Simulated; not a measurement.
# How many bands does the GW gap of SnS (puckered monolayer (GeS type)) need?

How do accuracy and time trade against each other in G0W0 on SnS (puckered monolayer (GeS type))?

Main program and level: unnamed code; G0W0 on PBE, plane waves, PAW; PAW set soft_1.

Most raw output is cut from this account.

## (1) Set-up

The cell holds 4 atoms: 2 Sn and 2 S. Its edges and angles: a = 4.320 Å, b = 4.069 Å, c = 28.900 Å, α = 90.0°, β = 90.0°, γ = 90.0°. Vacuum lies along c.

The structure was relaxed with PBE. The runs that relaxed it are not among those shown. The Coulomb interaction is cut off across the vacuum.

## (2) 218 empty bands, screening to 33 eV

Now the one-shot GW correction: screening in the RPA, then the self-energy of the levels asked for. This step takes PAW set soft_1 files.

Input file input.yaml:

```yaml
crystal:
  lattice:
    - [4.3204508104, 0.0, 0.0]
    - [0.0, 4.0691825587, 0.0]
    - [0.0, 0.0, 28.9]
  atoms:
    - { symbol: Sn, position: [0.0908277347, 0.0, 0.5493974955] }
    - { symbol: S, position: [0.5091722653, 0.5, 0.5394904104] }
    - { symbol: Sn, position: [0.5908277347, 0.5, 0.4506025045] }
    - { symbol: S, position: [0.0091722653, 0.0, 0.4605095896] }
  periodic: [true, true, false]
kpoints:
  mp_grid: { grid: [6, 6, 1] }
hamiltonian:
  xc: pbe
  pseudopotentials: { kind: paw, paw: { folder: soft_1 } }
scf:
  occupations: { method: fixed }
gw:
  n_empty_bands: 218
  ecut_chi: 33.0
  qp_bands: [v2, c2]
  qp_kpoints: band_edges
  screening: { model: contour_deformation }
```

Launch:

```bash
dft run input.yaml --threads 3 --pin off --max-ram 92160MiB --backend cuda --events-out ev --progress --plain --runs-dir out --devices 1 --max-vram 13GiB
```

Elapsed: 22 s, on 1 × NVIDIA H100 80GB HBM3 (shared by 6 runs) with 3 threads of AMD EPYC 7R13 (Zen 3), shared host; peak memory 1.9 GiB.

This step gave:

- bands summed: 238
- plane waves in the screening matrix: 205
- q-points in the mesh: 36
- G0W0 gap on the mesh: 2.433 eV
- k of the valence top: 0.3333, 0, 0
- k of the conduction bottom: 0, 0, 0
- starting gap on the mesh: 1.840 eV
- Z at the valence top: 0.7361
- Z at the conduction bottom: 0.7703
- least direct G0W0 gap on the computed points: 2.566 eV

The gap on the mesh goes from 1.84 eV to 2.43 eV, a correction of +0.59 eV. Between the two edge states, bare exchange in place of the xc potential would open the gap by 4.84 eV, and correlation takes back 4.25 eV.

## (3) 618 empty bands, screening to 66 eV

Bands and screening cutoff are moved together, since each hides the error of the other.

Changes to input.yaml since step 2:

```diff
@@ -19,4 +19,4 @@
 gw:
-  n_empty_bands: 218
-  ecut_chi: 33.0
+  n_empty_bands: 618
+  ecut_chi: 66.0
   qp_bands: [v2, c2]
```

Wall time 60 s (1 × NVIDIA H100 80GB HBM3 (shared by 6 runs) with 3 threads); peak memory 3.7 GiB; 1.7 min of CPU time.

This step gave:

| Item | Value |
| --- | --- |
| bands summed | 638 |
| plane waves in the screening matrix | 591 |
| q-points in the mesh | 36 |
| G0W0 gap on the mesh | 2.611 eV |
| k of the valence top | 0.3333, 0, 0 |
| k of the conduction bottom | 0, 0, 0 |
| starting gap on the mesh | 1.840 eV |
| Z at the valence top | 0.7294 |
| Z at the conduction bottom | 0.7689 |
| least direct G0W0 gap on the computed points | 2.732 eV |

Against the run with 6×6×1 mesh, 218 empty bands, screening to 33 eV, PAW set soft_1 files, the gap moves by +0.18 eV.

## (4) 1331 empty bands, screening to 110 eV

Changes to input.yaml since step 3:

```diff
@@ -18,5 +18,6 @@
   occupations: { method: fixed }
+  convergence: { dr2_threshold: 1.0e-10 }
 gw:
-  n_empty_bands: 618
-  ecut_chi: 66.0
+  n_empty_bands: 1331
+  ecut_chi: 110.0
   qp_bands: [v2, c2]
```

It took 2.6 min on 1 × NVIDIA H100 80GB HBM3 (shared by 6 runs) with 3 threads; peak memory 8.4 GiB; 4.1 min of CPU time.

This step gave:

* bands summed: 1351
* plane waves in the screening matrix: 1329
* G0W0 gap on the mesh: 2.741 eV
* k of the valence top: 0.3333, 0, 0
* k of the conduction bottom: 0, 0, 0
* starting gap on the mesh: 1.840 eV
* least direct G0W0 gap on the computed points: 2.845 eV

Against the run with 6×6×1 mesh, 618 empty bands, screening to 66 eV, PAW set soft_1 files, the gap moves by +0.13 eV.

## (5) Changing the k mesh: 4×4×1 mesh, 618 empty bands, screening to 66 eV, PAW set soft_1 files

A second mesh at equal bands and cutoff isolates the sampling error. Bands and cutoff differ from the step before, so it is read against an earlier run that matches them.

Changes to input.yaml since step 4:

```diff
@@ -12,3 +12,3 @@
 kpoints:
-  mp_grid: { grid: [6, 6, 1] }
+  mp_grid: { grid: [4, 4, 1] }
 hamiltonian:
@@ -18,6 +18,5 @@
   occupations: { method: fixed }
-  convergence: { dr2_threshold: 1.0e-10 }
 gw:
-  n_empty_bands: 1331
-  ecut_chi: 110.0
+  n_empty_bands: 618
+  ecut_chi: 66.0
   qp_bands: [v2, c2]
```

Run time: 23 s. Hardware: 1 × NVIDIA H100 80GB HBM3 (shared by 6 runs) with 3 threads; peak memory 2.6 GiB.

This step gave:

* bands summed: 638
* plane waves in the screening matrix: 591
* G0W0 gap on the mesh: 2.733 eV
* k of the valence top: 0, 0, 0
* k of the conduction bottom: 0, 0, 0
* starting gap on the mesh: 1.883 eV
* least direct G0W0 gap on the computed points: 2.733 eV

Against the run with 6×6×1 mesh, 618 empty bands, screening to 66 eV, PAW set soft_1 files, the gap moves by +0.12 eV, while the start moved by +0.04 eV. A band edge is found at another k point on this mesh.

## (6) Changing the k mesh: 2×2×1 mesh, 618 empty bands, screening to 66 eV, PAW set soft_1 files

Changes to input.yaml since step 5:

```diff
@@ -12,3 +12,3 @@
 kpoints:
-  mp_grid: { grid: [4, 4, 1] }
+  mp_grid: { grid: [2, 2, 1] }
 hamiltonian:
```

Elapsed: 9.5 s, on 1 × NVIDIA H100 80GB HBM3 (shared by 6 runs) with 3 threads; peak memory 1.9 GiB.

This step gave:

```yaml
bands_summed: 638
plane_waves_in_the_screening_matrix: 591
g0w0_gap_on_the_mesh: 2.092 eV
k_of_the_valence_top: 0, 0, 0
k_of_the_conduction_bottom: 0, 0, 0
starting_gap_on_the_mesh: 1.852 eV
least_direct_g0w0_gap_on_the_computed_points: 2.092 eV
```

Against the run with 4×4×1 mesh, 618 empty bands, screening to 66 eV, PAW set soft_1 files, the gap moves by −0.64 eV, while the start moved by −0.03 eV.

## (7) Changing the k mesh: 8×8×1 mesh, 618 empty bands, screening to 66 eV, PAW set soft_1 files

Changes to input.yaml since step 6:

```diff
@@ -12,3 +12,3 @@
 kpoints:
-  mp_grid: { grid: [2, 2, 1] }
+  mp_grid: { grid: [8, 8, 1] }
 hamiltonian:
```

Elapsed: 4 min, on 1 × NVIDIA H100 80GB HBM3 (shared by 6 runs) with 3 threads; peak memory 5.3 GiB.

This step gave:

```
bands summed                                 : 638
plane waves in the screening matrix          : 591
G0W0 gap on the mesh                         : 2.361 eV
k of the valence top                         : 0.375, 0, 0
k of the conduction bottom                   : 0, 0.375, 0
starting gap on the mesh                     : 1.547 eV
least direct G0W0 gap on the computed points : 2.470 eV
```

Against the run with 2×2×1 mesh, 618 empty bands, screening to 66 eV, PAW set soft_1 files, the gap moves by +0.27 eV, while the start moved by −0.30 eV. A band edge is found at another k point on this mesh.

## (8) Convergence and cost

Times are wall times on 1 × NVIDIA H100 80GB HBM3 (shared by 6 runs) with 3 threads of AMD EPYC 7R13 (Zen 3), shared host, good to a factor of about two.

```
 mesh           files            frequency  bands summed  cutoff (eV)  start (eV)  G0W0 (eV)     time  host memory (GiB)
6×6×1  PAW set soft_1  contour deformation           238           33       1.840      2.433     22 s                1.9
6×6×1  PAW set soft_1  contour deformation           638           66       1.840      2.611     60 s                3.7
6×6×1  PAW set soft_1  contour deformation          1351          110       1.840      2.741  2.6 min                8.4
4×4×1  PAW set soft_1  contour deformation           638           66       1.883      2.733     23 s                2.6
2×2×1  PAW set soft_1  contour deformation           638           66       1.852      2.092    9.5 s                1.9
8×8×1  PAW set soft_1  contour deformation           638           66       1.547      2.361    4 min                5.3
```

How the two edges are built up, in eV (the quasiparticle level is the starting level plus Σx plus Σc less Vxc):

```
       run               edge  start      Σx     Σc     Vxc     Z     QP
 238 bands        valence top  -4.76  -16.65   1.49  -15.13  0.74  -4.79
 238 bands  conduction bottom  -2.92   -5.39  -2.75   -8.71  0.77  -2.36
 638 bands        valence top  -4.76  -16.65   1.13  -15.13  0.73  -5.15
 638 bands  conduction bottom  -2.92   -5.39  -2.93   -8.71  0.77  -2.54
1351 bands        valence top  -4.76  -16.65   0.91  -15.13  0.73  -5.38
1351 bands  conduction bottom  -2.92   -5.39  -3.03   -8.71  0.77  -2.64
```

## (9) Results

```yaml
238_bands_33_ev: 2.433 eV
638_bands_66_ev: 2.611 eV
1351_bands_110_ev: 2.741 eV
estimated_limit_in_bands_and_cutoff: 2.86 eV
mesh_and_start: 6×6×1, PBE
```

**Reading.** A line in one over the bands through the two highest rungs gives 2.86 eV, +0.12 eV from the top rung; the pair below gives 2.72 eV, so the estimate is still climbing. The rungs stand 0.42 eV (238 bands), 0.25 eV (638 bands) and 0.12 eV (1351 bands) from it. From 238 to 1351 bands the gap moves by +0.31 eV while the time grows 7.2-fold. Σc changes by −0.59 eV at the valence top and −0.28 eV at the conduction bottom, so the valence edge carries most of the change. On the 4×4×1 mesh in place of 6×6×1 the gap differs by +0.12 eV, of which +0.04 eV is already in the start. On the 2×2×1 mesh in place of 6×6×1 the gap differs by −0.52 eV, of which +0.01 eV is already in the start. On the 8×8×1 mesh in place of 6×6×1 the gap differs by −0.25 eV, of which −0.29 eV is already in the start. The 6×6×1 mesh misses a band edge: over a band path and its finer mesh (run apart) the PBE gap is 1.49 eV, so the G0W0 gap over the zone may lie about 0.35 eV below its value on the mesh. The mesh in the plane is coarse for a sheet; gap and any exciton binding can still move on denser ones. The many-body steps are scalar-relativistic: spin-orbit coupling is not in them.

[Paths, hosts, dates, memory and timing lines, banners, echoed tables and standing remarks are left out of the program output.]

[Logs are printed without paths, hosts, clocks, repeated set-up lines and the standing remarks that a program may print on its own settings, such as how far it seeks lower states.]

[Runs of the session that timed out or met a known fault of the program may be left out.]

[Cells called generated may have been cut or substituted from an entry of the Crystallography Open Database or the Materials Project.]

[Hosts, paths, dates, database ids (printed as entryN), source tags and the programs' standing remarks are cut or masked in the printed files.]
